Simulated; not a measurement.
# HfGeS3 (model structure): optical spectrum from first principles

Aim: the dielectric function of HfGeS3 (model structure), and the optical constants that follow from it. The structure is a model built here, which may or may not match a known phase. It was built so: All O replaced by S and Pb replaced by Ge in the Pm-3m structure of HfPbO3.

Calculated with an electronic-structure code; DFT, PBE, plane-wave PAW, default files, scalar-relativistic, independent-particle optical response without local fields.

### Step 1. Set-up

The structure is cubic, space group Pm-3m (No. 221). The conventional cell has a = 4.811 Å, b = 4.811 Å, c = 4.811 Å, α = 90.00°, β = 90.00°, γ = 90.00°. Nearest to Hf lie 6 S at 2.41 Å. Nearest to Ge lie 12 S at 3.40 Å. Nearest to S lie 2 Hf at 2.41 Å. All O replaced by S and Pb replaced by Ge in the Pm-3m structure of HfPbO3. Farther neighbours and most contacts between anions are not listed.

### Step 2. Relaxation

The structure was built or cut out here, so it is relaxed before any spectrum is computed.

This step: DFT, PBE, plane-wave PAW, default files, scalar-relativistic, relaxation.

Contents of input.yaml:

```yaml
crystal:
  lattice:
    - [4.81123031, 0.0, 0.0]
    - [0.0, 4.81123031, 0.0]
    - [0.0, 0.0, 4.81123031]
  atoms:
    - { symbol: Hf, position: [0.5, 0.5, 0.5] }
    - { symbol: Ge, position: [0.0, 0.0, 0.0] }
    - { symbol: S, position: [0.5, 0.5, 0.0] }
    - { symbol: S, position: [0.5, 0.0, 0.5] }
    - { symbol: S, position: [0.0, 0.5, 0.5] }
kpoints:
  mp_grid: { grid: [5, 5, 5] }
scf:
  occupations: { method: fermi_dirac, width: 0.05 }
hamiltonian:
  xc: pbe
  pseudopotentials: { kind: paw }
output:
  forces: true
  stress: true
relax:
  f_tol: 0.02
  max_steps: 50
  cell: {}
```

Started as:

```
$ dft run input.yaml --threads 2 --pin off --max-ram 5120MiB --backend cpu --events-out ev --progress --plain --runs-dir out
```

Numbers of over 12 decimals in the logs are rounded to 6 here.

Log:

```text
Engine: dft, aarch64-unknown-linux-gnu
Pseudopotentials: kind: paw
Pseudopotential: Hf, paw, valence charge 26, recommended cutoff 420 eV (normal), Hf.paw
Pseudopotential: Ge, paw, valence charge 14, recommended cutoff 420 eV (normal), Ge.paw
Pseudopotential: S, paw, valence charge 6, recommended cutoff 420 eV (normal), S.paw
Functional definition: PBE
  parameter kappa = 0.804
  parameter beta = 0.066725
  exchange = pbe_x(kappa = kappa, mu = beta*pi^2/3)
  correlation = pbe_c(beta = beta)
Crystal: 5 atoms, lattice volume = 111.370 Å³
Basis set: ecut = 420 eV, 2109 PW (Γ), exchange–correlation on 72×72×72 points (8 copies of the dense FFT grid, shifted against one another)
Bands: 35, of which v1, the nominal top of the filled ones, is band 29 counted from 1 (28 counted from 0)
Symmetry: 48 space group operations
Space group: Pm-3m (ITA 221), of the structure as read, at distance tolerance 4.8e-5 Å
k-points: 10 of 125
Non-local potential: Hf, projectors of the file, l = 0: 3, l = 1: 2, l = 2: 2, l = 3: 3
Non-local potential: Ge, projectors of the file, l = 0: 2, l = 1: 2, l = 2: 3, l = 3: 1
Non-local potential: S, projectors of the file, l = 0: 2, l = 1: 2, l = 2: 2
PAW form: soft (Blöchl's): semilocal exchange-correlation on the pseudo side does not see the compensation charge
PAW one-centre angular grid: Hf, 590 points (default); XC on 64 Gauss nodes
PAW one-centre angular grid: Ge, 590 points (default); XC on 64 Gauss nodes
PAW one-centre angular grid: S, 110 points (default); XC on 64 Gauss nodes
Initial density: superposition of atomic densities (neutral atoms: chi_scale 0, normalization atom), corrected by the library's trained network
Initial wavefunctions: pseudopotential atomic-orbital guess
Functional: x = pbe(κ = 0.804, μ = 0.219515), c = pbe(β = 0.066725)
SCF iter   1: F=—  HF=-22724.800103 eV  |F-HF|=—  |Δ(HF+E_count)|=         —  Δρ=7.63e-3  dr2=1.90e-1  ethr=1.77e-3  ⟨swp⟩=6.2  Hψ=1325  notcnv=0
preconditioner: auto → Resta (q_TF=auto, 2.447 Å⁻¹)  ε∞=6.0  [insulator: Δε(μ)=0.551 eV  Ē_g=9.925 eV  σ=0.050 eV  W_gap=0.99  n_scr=26 (ndim 8)  ℏωp=22.3 eV  f_vac=0.007  D(μ)=0.04/eV (n_scr^D=0)  ε∞_Penn≈6.0]
SCF iter   2: F=—  HF=-22724.758246 eV  |F-HF|=—  |Δ(HF+E_count)|=   4.19e-2  Δρ=2.63e-3  dr2=2.59e-2  ethr=3.27e-4  ⟨swp⟩=2.4  Hψ=478  notcnv=0  defer=3
SCF iter   3: F=—  HF=-22724.752516 eV  |F-HF|=—  |Δ(HF+E_count)|=   5.73e-3  Δρ=7.20e-4  dr2=5.65e-4  ethr=4.47e-5  ⟨swp⟩=2.1  Hψ=471  notcnv=0  defer=3
SCF iter   4: F=—  HF=-22724.752478 eV  |F-HF|=—  |Δ(HF+E_count)|=   3.83e-5  Δρ=3.15e-4  dr2=9.60e-5  ethr=9.75e-7  ⟨swp⟩=2.0  Hψ=623  notcnv=0  defer=3
SCF iter   5: F=—  HF=-22724.752439 eV  |F-HF|=—  |Δ(HF+E_count)|=   3.86e-5  Δρ=1.63e-4  dr2=2.87e-5  ethr=1.66e-7  ⟨swp⟩=2.0  Hψ=629  notcnv=0  defer=3
SCF iter   6: F=—  HF=-22724.752626 eV  |F-HF|=—  |Δ(HF+E_count)|=   1.87e-4  Δρ=5.77e-5  dr2=2.96e-6  ethr=4.96e-8  ⟨swp⟩=2.0  Hψ=572  notcnv=0  defer=3
SCF iter   7: F=—  HF=-22724.752629 eV  |F-HF|=—  |Δ(HF+E_count)|=   3.39e-6  Δρ=1.46e-5  dr2=2.23e-7  ethr=5.10e-9  ⟨swp⟩=2.0  Hψ=601  notcnv=0  defer=3
SCF iter   8: F=—  HF=-22724.752629 eV  |F-HF|=—  |Δ(HF+E_count)|=   3.80e-7  Δρ=7.03e-6  dr2=2.01e-7  ethr=1.72e-10  ⟨swp⟩=4.2  Hψ=1255  notcnv=0
SCF iter   9: F=-22724.752629 eV  HF=-22724.752629 eV  |F-HF|=1.57e-9  |Δ(HF+E_count)|=   3.34e-8  Δρ=9.27e-7  dr2=1.73e-9  ethr=1.72e-10  ⟨swp⟩=3.0  Hψ=1300  notcnv=0
SCF 1 converged in 9 iterations: F = -22724.752629 eV  dr2 = 1.73e-9
  greatest PAW one-centre occupation: 0.999 electrons in one spin orbital (limit 2), on the Hf atom at site 0 (counted from 0), in its partial waves of l = 0
relax step   1: F+E_penalty+E_count = -22724.75262929 eV  Δ(F+E_penalty+E_count) = +0.000e0 eV  max|allowed force component| = 1.233e-28 eV/Å  Δτ_max = 0.0000 Å  P = +6.611 GPa  Ω = 111.370 Å³  (9 SCF iters, dr2 threshold 1.00e-7 eV, accepted)
Crystal: 5 atoms, lattice volume = 121.429 Å³
Basis set: ecut = 420 eV, 2373 PW (Γ), exchange–correlation on 72×72×72 points (8 copies of the dense FFT grid, shifted against one another)
Initial density: handed on by an earlier stage of this run
Initial wavefunctions: those handed on with the density
iter 1 solved again at ethr=6.62e-4 eV; its pass at ethr=3.10e-3 eV (dr2=3.84e-1 eV) is discarded
SCF iter   1: F=—  HF=-22725.002564 eV  |F-HF|=—  |Δ(HF+E_count)|=         —  Δρ=8.34e-3  dr2=3.84e-1  ethr=6.62e-4  ⟨swp⟩=1.0  Hψ=1844  notcnv=0
preconditioner: auto → LDOS  [metal: Δε(μ)=0.049 eV  Ē_g=9.490 eV  σ=0.050 eV  W_gap=0.24  n_scr=26 (ndim 8)  ℏωp=21.3 eV  f_vac=0.019  D(μ)=3.01/eV (n_scr^D=18)  β→1.0]
SCF iter   2: F=—  HF=-22725.048991 eV  |F-HF|=—  |Δ(HF+E_count)|=   4.64e-2  Δρ=1.18e-2  dr2=4.89e-1  ethr=6.62e-4  ⟨swp⟩=3.5  Hψ=763  notcnv=0
preconditioner: auto → Resta (q_TF=auto, 2.412 Å⁻¹)  ε∞=5.6  [insulator: Δε(μ)=0.267 eV  Ē_g=9.916 eV  σ=0.050 eV  W_gap=0.87  n_scr=26 (ndim 8)  ℏωp=21.3 eV  f_vac=0.012  D(μ)=0.68/eV (n_scr^D=0)  ε∞_Penn≈5.6  β→0.5]
SCF iter   3: F=—  HF=-22724.917760 eV  |F-HF|=—  |Δ(HF+E_count)|=   1.31e-1  Δρ=2.62e-3  dr2=2.24e-2  ethr=6.62e-4  ⟨swp⟩=2.9  Hψ=622  notcnv=0
SCF iter   4: F=—  HF=-22724.912023 eV  |F-HF|=—  |Δ(HF+E_count)|=   5.74e-3  Δρ=6.73e-4  dr2=4.82e-4  ethr=3.86e-5  ⟨swp⟩=2.0  Hψ=679  notcnv=0
SCF iter   5: F=—  HF=-22724.912332 eV  |F-HF|=—  |Δ(HF+E_count)|=   3.09e-4  Δρ=4.08e-4  dr2=1.86e-4  ethr=8.31e-7  ⟨swp⟩=2.0  Hψ=576  notcnv=0
SCF iter   6: F=—  HF=-22724.912403 eV  |F-HF|=—  |Δ(HF+E_count)|=   7.08e-5  Δρ=9.08e-5  dr2=1.22e-5  ethr=3.20e-7  ⟨swp⟩=2.0  Hψ=637  notcnv=0
SCF iter   7: F=—  HF=-22724.912412 eV  |F-HF|=—  |Δ(HF+E_count)|=   8.73e-6  Δρ=4.18e-5  dr2=2.64e-6  ethr=2.10e-8  ⟨swp⟩=2.1  Hψ=609  notcnv=0
SCF iter   8: F=—  HF=-22724.912415 eV  |F-HF|=—  |Δ(HF+E_count)|=   2.64e-6  Δρ=1.80e-5  dr2=5.11e-7  ethr=4.55e-9  ⟨swp⟩=2.0  Hψ=587  notcnv=0
SCF iter   9: F=-22724.912415 eV  HF=-22724.912415 eV  |F-HF|=1.85e-8  |Δ(HF+E_count)|=   8.23e-7  Δρ=5.01e-6  dr2=2.87e-8  ethr=8.62e-10  ⟨swp⟩=4.0  Hψ=1264  notcnv=0
SCF 2 converged in 9 iterations: F = -22724.912415 eV  dr2 = 2.87e-8
relax step   2: F+E_penalty+E_count = -22724.91241545 eV  Δ(F+E_penalty+E_count) = -1.598e-1 eV  max|allowed force component| = 1.880e-28 eV/Å  Δτ_max = 0.0000 Å  P = -0.931 GPa  Ω = 121.429 Å³  energy of the carried Pulay correction = -1.525e-3 eV  (9 SCF iters, dr2 threshold 5.00e-7 eV, accepted)
Crystal: 5 atoms, lattice volume = 120.090 Å³
Basis set: ecut = 420 eV, 2325 PW (Γ), exchange–correlation on 72×72×72 points (8 copies of the dense FFT grid, shifted against one another)
iter 1 solved again at ethr=8.92e-6 eV; its pass at ethr=3.10e-3 eV (dr2=5.17e-3 eV) is discarded
SCF iter   1: F=—  HF=-22724.917912 eV  |F-HF|=—  |Δ(HF+E_count)|=         —  Δρ=9.66e-4  dr2=4.73e-3  ethr=8.92e-6  ⟨swp⟩=2.1  Hψ=1653  notcnv=0
preconditioner: auto → Resta (q_TF=auto, 2.417 Å⁻¹)  ε∞=5.9  [insulator: Δε(μ)=0.276 eV  Ē_g=9.706 eV  σ=0.050 eV  W_gap=0.88  n_scr=26 (ndim 8)  ℏωp=21.4 eV  f_vac=0.010  D(μ)=0.58/eV (n_scr^D=0)  ε∞_Penn≈5.9]
SCF iter   2: F=—  HF=-22724.916869 eV  |F-HF|=—  |Δ(HF+E_count)|=   1.04e-3  Δρ=4.30e-4  dr2=7.41e-4  ethr=8.15e-6  ⟨swp⟩=1.7  Hψ=407  notcnv=0
SCF iter   3: F=—  HF=-22724.916679 eV  |F-HF|=—  |Δ(HF+E_count)|=   1.89e-4  Δρ=1.32e-4  dr2=2.92e-5  ethr=1.28e-6  ⟨swp⟩=2.0  Hψ=540  notcnv=0
SCF iter   4: F=—  HF=-22724.916971 eV  |F-HF|=—  |Δ(HF+E_count)|=   2.91e-4  Δρ=7.49e-5  dr2=9.64e-6  ethr=5.03e-8  ⟨swp⟩=2.1  Hψ=639  notcnv=0
SCF iter   5: F=—  HF=-22724.916973 eV  |F-HF|=—  |Δ(HF+E_count)|=   2.08e-6  Δρ=2.87e-5  dr2=2.01e-6  ethr=1.66e-8  ⟨swp⟩=2.0  Hψ=640  notcnv=0
SCF iter   6: F=-22724.916973 eV  HF=-22724.916973 eV  |F-HF|=1.96e-8  |Δ(HF+E_count)|=   9.93e-8  Δρ=9.60e-6  dr2=2.44e-7  ethr=8.62e-10  ⟨swp⟩=5.0  Hψ=1445  notcnv=0
SCF 3 converged in 6 iterations: F = -22724.916973 eV  dr2 = 2.44e-7
relax step   3: F+E_penalty+E_count = -22724.91697282 eV  Δ(F+E_penalty+E_count) = -4.557e-3 eV  max|allowed force component| = 9.742e-30 eV/Å  Δτ_max = 0.0000 Å  P = -0.105 GPa  Ω = 120.090 Å³  energy of the carried Pulay correction = -1.329e-3 eV  (6 SCF iters, dr2 threshold 5.00e-7 eV, accepted)
[...]
relax step   4: F+E_penalty+E_count = -22724.91705136 eV  Δ(F+E_penalty+E_count) = -7.854e-5 eV  max|allowed force component| = 5.370e-29 eV/Å  Δτ_max = 0.0000 Å  P = +0.002 GPa  Ω = 119.922 Å³  energy of the carried Pulay correction = -1.305e-3 eV  (6 SCF iters, dr2 threshold 2.75e-8 eV, accepted)
Initial wavefunctions: pseudopotential atomic-orbital guess (no wavefunctions were taken with the density)
iter 1 solved again at ethr=4.04e-7 eV; its pass at ethr=3.10e-3 eV (dr2=2.34e-4 eV) is discarded
SCF iter   1: F=—  HF=-22724.903534 eV  |F-HF|=—  |Δ(HF+E_count)|=         —  Δρ=8.35e-4  dr2=3.57e-5  ethr=4.04e-7  ⟨swp⟩=3.0  Hψ=2107  notcnv=0
preconditioner: auto → Resta (q_TF=auto, 2.417 Å⁻¹)  ε∞=5.9  [insulator: Δε(μ)=0.254 eV  Ē_g=9.687 eV  σ=0.050 eV  W_gap=0.85  n_scr=26 (ndim 8)  ℏωp=21.4 eV  f_vac=0.011  D(μ)=0.69/eV (n_scr^D=0)  ε∞_Penn≈5.9]
SCF iter   2: F=—  HF=-22724.914796 eV  |F-HF|=—  |Δ(HF+E_count)|=   1.13e-2  Δρ=4.23e-4  dr2=9.99e-6  ethr=6.16e-8  ⟨swp⟩=2.0  Hψ=554  notcnv=0
SCF iter   3: F=—  HF=-22724.917579 eV  |F-HF|=—  |Δ(HF+E_count)|=   2.78e-3  Δρ=2.00e-4  dr2=1.84e-6  ethr=1.72e-8  ⟨swp⟩=2.3  Hψ=578  notcnv=0
SCF iter   4: F=—  HF=-22724.918383 eV  |F-HF|=—  |Δ(HF+E_count)|=   8.04e-4  Δρ=1.99e-5  dr2=1.20e-7  ethr=3.17e-9  ⟨swp⟩=2.0  Hψ=604  notcnv=0
SCF iter   5: F=—  HF=-22724.918386 eV  |F-HF|=—  |Δ(HF+E_count)|=   3.37e-6  Δρ=1.16e-5  dr2=3.82e-8  ethr=2.07e-10  ⟨swp⟩=2.0  Hψ=607  notcnv=0
SCF iter   6: F=—  HF=-22724.918389 eV  |F-HF|=—  |Δ(HF+E_count)|=   2.30e-6  Δρ=2.73e-6  dr2=1.07e-8  ethr=6.58e-11  ⟨swp⟩=2.0  Hψ=596  notcnv=0
SCF iter   7: F=—  HF=-22724.918389 eV  |F-HF|=—  |Δ(HF+E_count)|=   6.47e-8  Δρ=1.24e-6  dr2=4.51e-9  ethr=1.85e-11  ⟨swp⟩=2.0  Hψ=574  notcnv=0
SCF iter   8: F=—  HF=-22724.918389 eV  |F-HF|=—  |Δ(HF+E_count)|=   2.91e-9  Δρ=2.86e-7  dr2=2.16e-10  ethr=7.78e-12  ⟨swp⟩=2.0  Hψ=523  notcnv=0
SCF iter   9: F=-22724.918389 eV  HF=-22724.918389 eV  |F-HF|=7.28e-12  |Δ(HF+E_count)|=  1.56e-10  Δρ=4.99e-8  dr2=6.20e-12  ethr=1.00e-12  ⟨swp⟩=4.2  Hψ=1181  notcnv=0
SCF 5 converged in 9 iterations: F = -22724.918389 eV  dr2 = 6.20e-12
relax step   5: F+E_penalty+E_count = -22724.91838886 eV  Δ(F+E_penalty+E_count) = -1.338e-3 eV  max|allowed force component| = 6.128e-29 eV/Å  Δτ_max = 0.0000 Å  P = +0.005 GPa  Ω = 119.922 Å³  stress off target by 4.79e-3 GPa  SCF on the basis re-selected at this cell (its energy is not comparable with the rows above)  (9 SCF iters)
basis re-selected at this cell: Δ(F+E_penalty+E_count) = -1.338e-3 eV, ΔP = +0.003 GPa vs the last step (what re-selecting the basis moved, of the pressure what is left beyond the Pulay correction that the steps carried, after the strain that the cell walked since its last selection, with what the two solves' SCF thresholds leave and, on support functions, any second-order correction that the steps lacked; it is no m [...]
SCF converged after 9 iterations
Free energy (F): -22724.918389 eV
Harris-Foulkes:  -22724.918389 eV  (|F-HF|=7.28e-12)
Internal energy: -22724.910408 eV  (E = F + TS)
E sigma→0 (E₀):  -22724.914399 eV
Entropy (-TS):   -0.007981 eV (-1.596 meV/atom)
Fermi energy:    7.682359 eV
--- Per-component energies (eV) ---
  E_band       = -438.175424
  E_kinetic    = 846.308137
  E_local      = -10469.741963  (includes V_loc(G=0)·N_el)
  E_nonlocal   = -747.164532
  E_hartree    = 4705.158149
  E_xc         = -663.476225
  E_vxc        = -588.007815  (∫ρ·V_xc dr)
  E_paw        = -10740.553405  (= ΣΔE_a)
  E_vpaw       = 1110.114238  (= ΣTr[D̂ρ^β])
  E_aug_tail   = 0.000329  (compensation charges beyond the density's cutoff)
  E_ewald      = -5655.440899
  E_smearing   = -0.007981  (= −TS)
  E_closure    = -0.000000  (closes the sum)
  Σ components = -22724.918389   (vs F -22724.918389, Δ=0.00e0)
--- Forces (eV/Å), atoms counted from 1 ---
  atom   1  Hf     0.00000000     0.00000000     0.00000000
  atom   2  Ge    -0.00000000    -0.00000000     0.00000000
  atom   3  S      0.00000000     0.00000000     0.00000000
  atom   4  S     -0.00000000    -0.00000000    -0.00000000
  atom   5  S     -0.00000000    -0.00000000    -0.00000000
  max |Σ_I F_I| component: 7.22e-29 eV/Å
--- Stress (GPa, compression-positive) ---
        0.004793      -0.000000      -0.000000
       -0.000000       0.004793       0.000000
       -0.000000       0.000000       0.004793
  P = ⅓ Tr σ = 0.0048 GPa (0.048 kbar)
--- Relaxed structure (4 steps of the walk, 4 accepted, 1 SCFs on fresh bases) ---
  F+E_penalty+E_count = -22724.91838886 eV   max|allowed force component| = 6.128e-29 eV/Å   (the final SCF, on the basis selected at the relaxed cell)
  cell:  # Å, volume = 119.9223 Å³
    - [4.931359, 0, 0]
    - [0, 4.931359, 0]
    - [0, 0, 4.931359]
  atoms:
    - { symbol: Hf, position: [0.5, 0.5, 0.5] }
    - { symbol: Ge, position: [0, 0, 0] }
    - { symbol: S, position: [0.5, 0.5, 0] }
    - { symbol: S, position: [0.5, 0, 0.5] }
    - { symbol: S, position: [0, 0.5, 0.5] }
```

Elapsed: 7.5 s, on 2 threads of Arm Neoverse V2, shared host; peak memory 0.42 GiB; 14 s of CPU time.

Relaxation path:

```tsv
step	energy less that of the first step (eV)	largest force component (eV/Å)	pressure (GPa)	volume (Å³)
1	0.0000	0.0000	6.61	111.37
2	-0.1598	0.0000	-0.93	121.43
3	-0.1643	0.0000	-0.10	120.09
4	-0.1644	0.0000	0.00	119.92
5*	-0.1658	0.0000	0.00	119.92
```

Relaxation steps marked * repeat the geometry before them on a plane-wave basis chosen anew for their cell, so energy and pressure can jump there.

Forces are held to the 48 operations that the run works with; a distortion that breaks them can't arise in this run.

```tsv
conventional cell, symmetrised	before	after	change
a (Å)	4.811	4.931	+2.5 %
b (Å)	4.811	4.931	+2.5 %
c (Å)	4.811	4.931	+2.5 %
volume (Å³/atom)	22.27	23.98	+7.7 %
```

The relaxed structure:

```xyz
5
Lattice="4.9314 0.0000 0.0000 0.0000 4.9314 0.0000 0.0000 0.0000 4.9314" Properties=species:S:1:pos:R:3 pbc="T T T"
Hf    2.4657    2.4657    2.4657
Ge    0.0000    0.0000    0.0000
S     2.4657    2.4657    0.0000
S     2.4657    0.0000    2.4657
S     0.0000    2.4657    2.4657
```

The relaxation ends with a pressure of 0.00 GPa.

(Continued in part 2 of 2.)

[Logs are printed without paths, hosts, clocks, repeated set-up lines and the standing remarks that a program may print on its own settings, such as how far it seeks lower states.]

[Hosts, paths, dates, database ids (printed as entryN), source tags and the programs' standing remarks are cut or masked in the printed files.]
